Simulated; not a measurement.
# Simulated STM of Ni(533), part 2 of 2

Wanted: filled- and empty-state images of Ni(533).

Plane-wave DFT, PBE-D3(BJ), built-in PAW (the session's first sound run).

So far, work function, upper face (eV): step 2 (relaxing the slab) 4.83.

**3. Images and spectra (continued)**

Band density in the ca plane at fractional y = 0.955, with atoms of Ni within 0.2 Å of it.

Ten steps, logarithmic in the rise over the least value, from '0' (0.00 Å⁻³) to '9' (0.34 Å⁻³), each cell a mean:
```
00000000000000011111026985101111100000000000
00000000000000112331014653112432100000000000
00000000000000124663102221025753210000000000
00000000000000136996200000037985210000000000
00000000000000135885200000037974210000000000
00000000000000123653112331014652100000000000
00000000000000012321025764102321100000000000
00000000000000011110027995101111000000000000
```
Columns run along c (16.0 Å, from fractional 0.12 to 0.84 of the cell), rows up along a (2.5 Å). Atoms in or near the plane, at fractional coordinates: Ni at (0.40, 0.49), Ni at (0.50, 0.98), Ni at (0.59, 0.47).

Band density in the ca plane at fractional y = 0.955, with atoms of Ni within 0.2 Å of it.

Ten steps, logarithmic in the rise over the least value, from '0' (0.0 Å⁻³) to '9' (1.6 Å⁻³), each cell a mean:
```
00000000000000001110026984101111000000000000
00000000000000012331014652012331100000000000
00000000000000124664101221025753100000000000
00000000000000125996200100037984200000000000
00000000000000125885100110037974100000000000
00000000000000123553102331014652100000000000
00000000000000011221014763102321100000000000
00000000000000001110026994101111000000000000
```
Columns run along c (16.0 Å, from fractional 0.12 to 0.84 of the cell), rows up along a (2.5 Å). Atoms in or near the plane, at fractional coordinates: Ni at (0.40, 0.49), Ni at (0.50, 0.98), Ni at (0.59, 0.47).

By hand: a state at energy E under a flat barrier decays with κ = 0.512 √(barrier in eV) Å⁻¹. For the window at +0.1 V the mean barrier is 4.81 − (+0.05) = 4.76 eV, so κ = 1.12 Å⁻¹ for states at the zone centre; the fit gives 1.17 Å⁻¹. It is larger, as for states with momentum along the surface, which decay faster.

Over the biases and setpoints the corrugation runs from 0.72 to 1.1 Å.

**4. Another functional: hamiltonian.xc = "rpbe"**

This step: plane-wave DFT, RPBE, built-in PAW; Tersoff-Hamann images, but for the change named below.

The geometry is kept and the functional is RPBE; other changes against the main runs: but for the change named below files and no dispersion term, which doesn't act on the electrons.

Contents of input.yaml:

```yaml
crystal:
  lattice:
    - [2.48901587, -8.0e-10, 0.0]
    - [-1.2445079325, 8.1607842804, 0.0]
    - [0.0, 0.0, 22.3679496757]
  atoms:
    - { symbol: Ni, position: [0.11627907, 0.23255814, 0.380008008], spin: 0.7 }
    - { symbol: Ni, position: [0.488372095, 0.97674419, 0.4040064064], spin: 0.7 }
    - { symbol: Ni, position: [0.860465115, 0.72093023, 0.4280048048], spin: 0.7 }
    - { symbol: Ni, position: [0.2334167828, 0.4668641599, 0.4479095206], spin: 0.7 }
    - { symbol: Ni, position: [0.6071137413, 0.2142802891, 0.4731019984], spin: 0.7 }
    - { symbol: Ni, position: [0.9777216461, 0.9554221668, 0.4975472446], spin: 0.7 }
    - { symbol: Ni, position: [0.3478567298, 0.6955470044, 0.5204392195], spin: 0.7 }
    - { symbol: Ni, position: [0.7212811131, 0.4423575151, 0.5460115928], spin: 0.7 }
    - { symbol: Ni, position: [0.0941183422, 0.1880226108, 0.567505291], spin: 0.7 }
    - { symbol: Ni, position: [0.4674760558, 0.9349127707, 0.5912433944], spin: 0.7 }
    - { symbol: Ni, position: [0.8420445712, 0.683989011, 0.6115064876], spin: 0.7 }
magnetization:
  spin_polarized: true
kpoints:
  mp_grid: { grid: [24, 8, 1] }
hamiltonian:
  xc: rpbe
scf:
  occupations: { method: fermi_dirac, width: 0.05 }
  convergence: { dr2_threshold: 1.0e-09 }
  n_extra_bands: 23
efield:
  axis: 3
  dipole_correction: true
  ramp_position: 0.97
  ramp_width: 0.06
output:
  band_densities: [{ e_range: [-0.5, 0] }, { e_range: [0, 0.5] }]
  write_potential: true
  write_density: true
  volumetric_format: npy
```

Command:

```console
> dft run input.yaml --threads 4 --pin off --max-ram 12288MiB --backend cpu --events-out ev --progress --plain --runs-dir out
```

Run time: 28 min. Hardware: 4 threads of Arm Neoverse N1, shared host; peak memory 9.3 GiB.

This step gave:

| Property | Result |
| --- | --- |
| energy at zero smearing | -64287.1051 eV |
| total moment | 7.863 μB |
| work function, upper face | 4.631 eV |
| work function, lower face | 4.600 eV |
| dipole along the normal | -0.003561 e·Å |
| decay constant at -0.5 V | 1.162 Å⁻¹ |
| decay constant at +0.5 V | 1.117 Å⁻¹ |
| step between the vacuum levels | 0.03173 eV |

Tip height over the top atom over a1 and a2. Constant current at the density 9.347e-05 e/Å^3, sample bias -0.5 V.

Values in Å, 12 rows by 16 columns, each cell a mean:
```
3.01 3.01 3.01 3.01 3.01 3.01 3.01 3.01 3.01 3.01 3.01 3.01 3.01 3.01 3.01 3.01
3.16 3.16 3.16 3.16 3.16 3.16 3.16 3.16 3.16 3.16 3.16 3.16 3.16 3.16 3.16 3.16
3.28 3.28 3.28 3.28 3.28 3.27 3.27 3.27 3.28 3.28 3.28 3.28 3.28 3.28 3.28 3.28
3.32 3.31 3.31 3.31 3.31 3.31 3.31 3.31 3.31 3.31 3.31 3.32 3.32 3.32 3.32 3.32
3.25 3.25 3.24 3.24 3.24 3.24 3.24 3.24 3.24 3.25 3.25 3.25 3.25 3.25 3.25 3.25
3.06 3.06 3.05 3.05 3.05 3.05 3.05 3.06 3.06 3.06 3.07 3.07 3.07 3.07 3.07 3.06
2.71 2.71 2.70 2.70 2.70 2.70 2.71 2.71 2.72 2.72 2.72 2.72 2.72 2.72 2.72 2.72
2.37 2.37 2.37 2.37 2.37 2.37 2.37 2.38 2.38 2.38 2.38 2.38 2.38 2.38 2.38 2.37
2.31 2.31 2.31 2.31 2.31 2.31 2.31 2.30 2.30 2.30 2.30 2.30 2.30 2.30 2.31 2.31
2.45 2.45 2.45 2.45 2.45 2.45 2.45 2.45 2.45 2.45 2.45 2.45 2.45 2.45 2.45 2.45
2.65 2.65 2.65 2.65 2.65 2.65 2.66 2.66 2.66 2.66 2.66 2.66 2.65 2.65 2.65 2.65
2.83 2.83 2.83 2.83 2.84 2.84 2.84 2.84 2.84 2.84 2.84 2.84 2.84 2.83 2.83 2.83
```
Columns: a1 from 0 to 0.944; rows upwards: a2 from 0 to 0.967.

Tip height over the top atom over a1 and a2. Constant current at the density 8.204e-05 e/Å^3, sample bias -0.5 V, tip polarisation 0.4 along the up spin.

Values in Å, 12 rows by 16 columns, each cell a mean:
```
3.01 3.01 3.01 3.01 3.01 3.02 3.02 3.02 3.02 3.02 3.02 3.01 3.01 3.01 3.01 3.01
3.16 3.16 3.16 3.16 3.16 3.16 3.16 3.16 3.16 3.16 3.16 3.16 3.16 3.16 3.16 3.16
3.28 3.28 3.28 3.27 3.27 3.27 3.27 3.27 3.27 3.27 3.27 3.28 3.28 3.28 3.28 3.28
3.31 3.31 3.31 3.31 3.30 3.30 3.30 3.30 3.31 3.31 3.31 3.31 3.31 3.31 3.31 3.31
3.24 3.24 3.23 3.23 3.23 3.23 3.23 3.23 3.23 3.24 3.24 3.24 3.24 3.24 3.24 3.24
3.05 3.05 3.04 3.04 3.04 3.04 3.04 3.05 3.05 3.05 3.05 3.06 3.06 3.06 3.06 3.05
2.71 2.71 2.71 2.71 2.71 2.71 2.71 2.71 2.72 2.72 2.72 2.72 2.73 2.72 2.72 2.72
2.41 2.41 2.41 2.41 2.41 2.41 2.41 2.42 2.42 2.42 2.42 2.42 2.42 2.42 2.42 2.42
2.36 2.36 2.36 2.36 2.36 2.36 2.36 2.36 2.36 2.36 2.36 2.36 2.36 2.36 2.36 2.36
2.49 2.49 2.49 2.49 2.49 2.49 2.49 2.49 2.48 2.48 2.48 2.49 2.49 2.49 2.49 2.49
2.67 2.67 2.67 2.67 2.67 2.67 2.67 2.67 2.68 2.68 2.67 2.67 2.67 2.67 2.67 2.67
2.84 2.84 2.84 2.84 2.84 2.84 2.85 2.85 2.85 2.85 2.85 2.84 2.84 2.84 2.84 2.84
```
Columns: a1 from 0 to 0.944; rows upwards: a2 from 0 to 0.967.

Tip height over the top atom over a1 and a2. Constant current at the density 1.069e-04 e/Å^3, sample bias +0.5 V.

Ten even steps from '_' (2.24 Å) to '@' (3.38 Å), each cell a mean:
```
++++++++++++++++++++++++++++++++++++
************************************
####################################
%%%%%%%%%%%%%%%%%%%%%%%%%%%%%%%%%%%%
@@@@@@@@@@@@@@@@@@@@@@@@@@@@@@@@@@@@
@@@@@@@@@@@@@@@@@@@@@@@@@@@@@@@@@@@@
@@@@@@@@@@@@@@@@@@@@@@@@@@@@@@@@@@@@
@@@@@@@@@@@@@@@@@@@@@@@@@@@@@@@@@@@@
%%%%%%%%%%%%%%%%%%%%%%%%%%@@@@@@@@%%
####################################
************************************
====================================
::::::::::::::::::::::::::::::::::::
____________________________________
____________________________________
____________________________________
____________________________________
....................................
....................................
::::::::::::::::::::::::::::::::::::
------------------------------------
====================================
```
Columns: a1 from 0 to 0.944; rows upwards: a2 from 0 to 0.967.

Tip height over the top atom over a1 and a2. Constant current at the density 1.004e-04 e/Å^3, sample bias +0.5 V, tip polarisation 0.4 along the up spin.

Ten even steps from '0' (2.26 Å) to '9' (3.37 Å), each cell a mean:
```
555555566666555555
666666666666666666
888877777777788888
888888888888888888
999999999999999999
999999999999999999
999999999999999999
999999999999999999
888888888888888888
777777777777777777
666666666666666666
444444444444444444
222222222222222222
000000000000000000
000000000000000000
000000000000000000
000000000000000000
111111111111111111
111111111111111111
222222222222222222
333333333333333333
444444444444444444
```
Columns: a1 from 0 to 0.944; rows upwards: a2 from 0 to 0.967.

Site moment by atom:

| atom | site moment (μB) |
| --- | --- |
| Ni1 | 0.787 |
| Ni2 | 0.760 |
| Ni3 | 0.765 |
| Ni4 | 0.732 |
| Ni5 | 0.734 |
| Ni6 | 0.770 |
| Ni7 | 0.737 |
| Ni8 | 0.725 |
| Ni9 | 0.762 |
| Ni10 | 0.759 |
| Ni11 | 0.783 |

The work function comes to 4.63 eV, -0.18 eV from the first level.

**5. Another functional: hamiltonian.xc = "lda"**

This step: plane-wave DFT, LDA, built-in PAW; Tersoff-Hamann images, but for the change named below.

The geometry is kept and the functional is LDA; other changes against the main runs: but for the change named below files and no dispersion term, which doesn't act on the electrons.

Edit input.yaml of step 4 so:

```diff
@@ -22,3 +22,3 @@
 hamiltonian:
-  xc: rpbe
+  xc: lda
 scf:
```

The job ended after 30 min (4 threads; peak memory 9.2 GiB; 2 h of CPU time).

Numbers from this step:

| Item | Value |
| --- | --- |
| energy at zero smearing | -63499.4919 eV |
| total moment | 7.549 μB |
| work function, upper face | 5.206 eV |
| work function, lower face | 5.173 eV |
| dipole along the normal | -0.003727 e·Å |
| decay constant at -0.5 V | 1.250 Å⁻¹ |
| decay constant at +0.5 V | 1.210 Å⁻¹ |
| step between the vacuum levels | 0.03321 eV |

Tip height over the top atom over a1 and a2. Constant current at the density 7.595e-05 e/Å^3, sample bias -0.5 V.

Values in Å, 12 rows by 16 columns, each cell a mean:
```
2.99 2.99 2.99 2.99 2.99 2.99 2.99 3.00 3.00 2.99 2.99 2.99 2.99 2.99 2.99 2.99
3.14 3.14 3.14 3.14 3.14 3.14 3.14 3.14 3.14 3.14 3.14 3.14 3.14 3.14 3.14 3.14
3.27 3.27 3.27 3.26 3.26 3.26 3.26 3.26 3.26 3.26 3.27 3.27 3.27 3.27 3.27 3.27
3.31 3.31 3.31 3.31 3.31 3.30 3.30 3.31 3.31 3.31 3.31 3.31 3.32 3.32 3.32 3.32
3.25 3.24 3.24 3.24 3.24 3.24 3.24 3.24 3.24 3.25 3.25 3.25 3.25 3.25 3.25 3.25
3.06 3.06 3.05 3.05 3.05 3.05 3.05 3.06 3.06 3.06 3.07 3.07 3.07 3.07 3.07 3.07
2.71 2.71 2.71 2.70 2.71 2.71 2.71 2.71 2.72 2.72 2.73 2.73 2.73 2.73 2.72 2.72
2.37 2.37 2.37 2.37 2.37 2.37 2.37 2.37 2.38 2.38 2.38 2.38 2.38 2.38 2.38 2.37
2.29 2.30 2.30 2.29 2.29 2.29 2.29 2.29 2.28 2.28 2.28 2.28 2.28 2.28 2.29 2.29
2.42 2.42 2.42 2.42 2.42 2.42 2.42 2.42 2.42 2.41 2.41 2.42 2.42 2.42 2.42 2.42
2.62 2.62 2.62 2.62 2.62 2.62 2.63 2.63 2.63 2.63 2.63 2.63 2.62 2.62 2.62 2.62
2.80 2.80 2.81 2.81 2.81 2.81 2.82 2.82 2.82 2.82 2.82 2.82 2.81 2.81 2.81 2.80
```
Columns: a1 from 0 to 0.944; rows upwards: a2 from 0 to 0.967.

Tip height over the top atom over a1 and a2. Constant current at the density 6.603e-05 e/Å^3, sample bias -0.5 V, tip polarisation 0.4 along the up spin.

Ten even steps from '0' (2.31 Å) to '9' (3.31 Å), each cell a mean:
```
666666666666666666
777777777777777777
888888888888888888
888888888888888888
999999999999999999
999999999999999999
999999999999999999
999999999999999999
999888889999999999
888877788888888888
666666666666666666
444444444444444444
222222222222332222
111111111111111111
000000000000000000
000000000000000000
000000000000000000
111111111111111111
222222222222222222
333333333333333333
444444444444444444
555555555555555555
```
Columns: a1 from 0 to 0.944; rows upwards: a2 from 0 to 0.967.

Tip height over the top atom over a1 and a2. Constant current at the density 7.126e-05 e/Å^3, sample bias +0.5 V.

Ten even steps from '0' (2.34 Å) to '9' (3.35 Å), each cell a mean:
```
555555555555555555
666666666666666666
777777777777777777
888888888888888888
999999999999999999
999999999999999999
999999999999999999
999999999999999999
888888888888899998
777777777777777777
666666666666666666
444444444444444444
222222222222222222
000000000000000000
000000000000000000
000000000000000000
000000000000000000
111110000000000001
111111111111111111
222222222222222222
333333333333333333
444444444444444444
```
Columns: a1 from 0 to 0.944; rows upwards: a2 from 0 to 0.967.

Tip height over the top atom over a1 and a2. Constant current at the density 6.683e-05 e/Å^3, sample bias +0.5 V, tip polarisation 0.4 along the up spin.

Ten even steps from '0' (2.39 Å) to '9' (3.34 Å), each cell a mean:
```
555555555555555555
666666666666666666
777777777777777777
888888888888888888
999999999999999999
999999999999999999
999999999999999999
999999999999999999
888888888888888888
777777777777777777
666666666666666666
444444444444444444
222222222222222222
000000000000000000
000000000000000000
000000000000000000
000000000000000000
111111100000000111
111111111111111111
222222222222222222
333333333333333333
444444444444444444
```
Columns: a1 from 0 to 0.944; rows upwards: a2 from 0 to 0.967.

Site moment by atom:

| atom | site moment (μB) |
| --- | --- |
| Ni1 | 0.746 |
| Ni2 | 0.714 |
| Ni3 | 0.717 |
| Ni4 | 0.698 |
| Ni5 | 0.695 |
| Ni6 | 0.732 |
| Ni7 | 0.698 |
| Ni8 | 0.691 |
| Ni9 | 0.713 |
| Ni10 | 0.712 |
| Ni11 | 0.743 |

The work function comes to 5.21 eV, +0.39 eV from the first level.

**6. A changed input**

This step: plane-wave DFT, PBE-D3(BJ), built-in PAW; Tersoff-Hamann images.

A run with a changed input: it repeats the earlier run that gave the images with kpoints.mp_grid.grid from [24, 8, 1] to [6, 2, 1]; its output block differs too.

Edit input.yaml of step 5 so:

```diff
@@ -20,5 +20,6 @@
 kpoints:
-  mp_grid: { grid: [24, 8, 1] }
+  mp_grid: { grid: [6, 2, 1] }
 hamiltonian:
-  xc: lda
+  xc: pbe
+  dispersion: d3bj
 scf:
```

It took 99 s on 4 threads; peak memory 1.8 GiB.

| quantity | this run | earlier run | difference |
| --- | --- | --- | --- |
| work function, upper face (eV) | 4.811 | 4.812 | -0.0013 |
| work function, lower face (eV) | 4.779 | 4.780 | -0.0013 |
| dipole along the normal (e·Å) | -0.003547 | -0.003553 | 5.9e-6 |
| total moment (μB) | 7.894 | 7.809 | 0.085 |
| decay constant at -0.5 V (Å⁻¹) | 1.196 | 1.194 | 0.0015 |
| corrugation at -0.5 V, setpoint from 3 Å (Å) | 1.010 | 1.064 | -0.054 |
| corrugation at -0.5 V, setpoint from 3 Å, polarised tip (Å) | 0.8915 | 1.010 | -0.12 |
| decay constant at +0.5 V (Å⁻¹) | 1.146 | 1.149 | -0.0022 |
| corrugation at +0.5 V, setpoint from 3 Å (Å) | 1.152 | 1.092 | 0.060 |

What moves beyond 0.01 in its unit (for the dipole 0.5 % and 5e-5 e·Å, for corrugations under 0.1 Å a tenth of their size): corrugation at -0.5 V, setpoint from 3 Å, polarised tip (-0.118 Å), corrugation at +0.5 V, setpoint from 3 Å (+0.0601 Å), corrugation at -0.5 V, setpoint from 3 Å (-0.0544 Å) and total moment (+0.085 μB).

The change shows in the results, which are not taken further.

**7. Summary of results**

| Property | Result |
| --- | --- |
| work function | 4.81 eV |
| filled states, sample bias -0.1 V, setpoint the mean density at 3 Å | corrugation 1.1 Å, highest over Ni |
| filled states, sample bias -0.1 V, setpoint the mean density at 5 Å | corrugation 0.74 Å, highest over Ni |
| filled states, sample bias -0.5 V, setpoint the mean density at 3 Å | corrugation 1.1 Å, highest over Ni |
| filled states, sample bias -0.5 V, setpoint the mean density at 5 Å | corrugation 0.74 Å, highest over Ni |
| filled states, sample bias -1 V, setpoint the mean density at 3 Å | corrugation 1.1 Å, highest over Ni |
| filled states, sample bias -1 V, setpoint the mean density at 5 Å | corrugation 0.72 Å, highest 0.7 Å off the nearest upper atom (Ni) |
| empty states, sample bias +0.1 V, setpoint the mean density at 3 Å | corrugation 1.1 Å, highest over Ni |
| empty states, sample bias +0.1 V, setpoint the mean density at 5 Å | corrugation 0.78 Å, highest over Ni |
| empty states, sample bias +0.5 V, setpoint the mean density at 3 Å | corrugation 1.1 Å, highest over Ni |
| empty states, sample bias +0.5 V, setpoint the mean density at 5 Å | corrugation 0.77 Å, highest over Ni |
| empty states, sample bias +1 V, setpoint the mean density at 3 Å | corrugation 1.1 Å, highest over Ni |
| empty states, sample bias +1 V, setpoint the mean density at 5 Å | corrugation 0.85 Å, highest over Ni |

What this shows: The bright spots lie over Ni or, by bias and height, over a point to the side of Ni in the filled states and over Ni in the empty states, with corrugations from 0.72 to 1.1 Å. Between 3 and 5 Å the density falls as exp(−2κz) with κ from 1.10 to 1.23 Å⁻¹, so the current drops by a factor of 9.1 to 12 per ångström. A spin-polarised tip changes the corrugation; over all biases run the largest change is from 1.1 to 0.96 Å. On this stepped face the corrugation is mostly the profile of the step. Windows of 0.1 eV or less hold few states of the mesh, so their images are sensitive to sampling. The Tersoff-Hamann model takes an s-wave tip and leaves out forces between tip and sample. The in-plane cell was held at the value typed in, not relaxed. The magnetic order is the one reached from the typed start; other orders were not compared.

[Logs are printed without paths, hosts, clocks, repeated set-up lines and the standing remarks that a program may print on its own settings, such as how far it seeks lower states.]

[Hosts, paths, dates, database ids (printed as entryN), source tags and the programs' standing remarks are cut or masked in the printed files.]
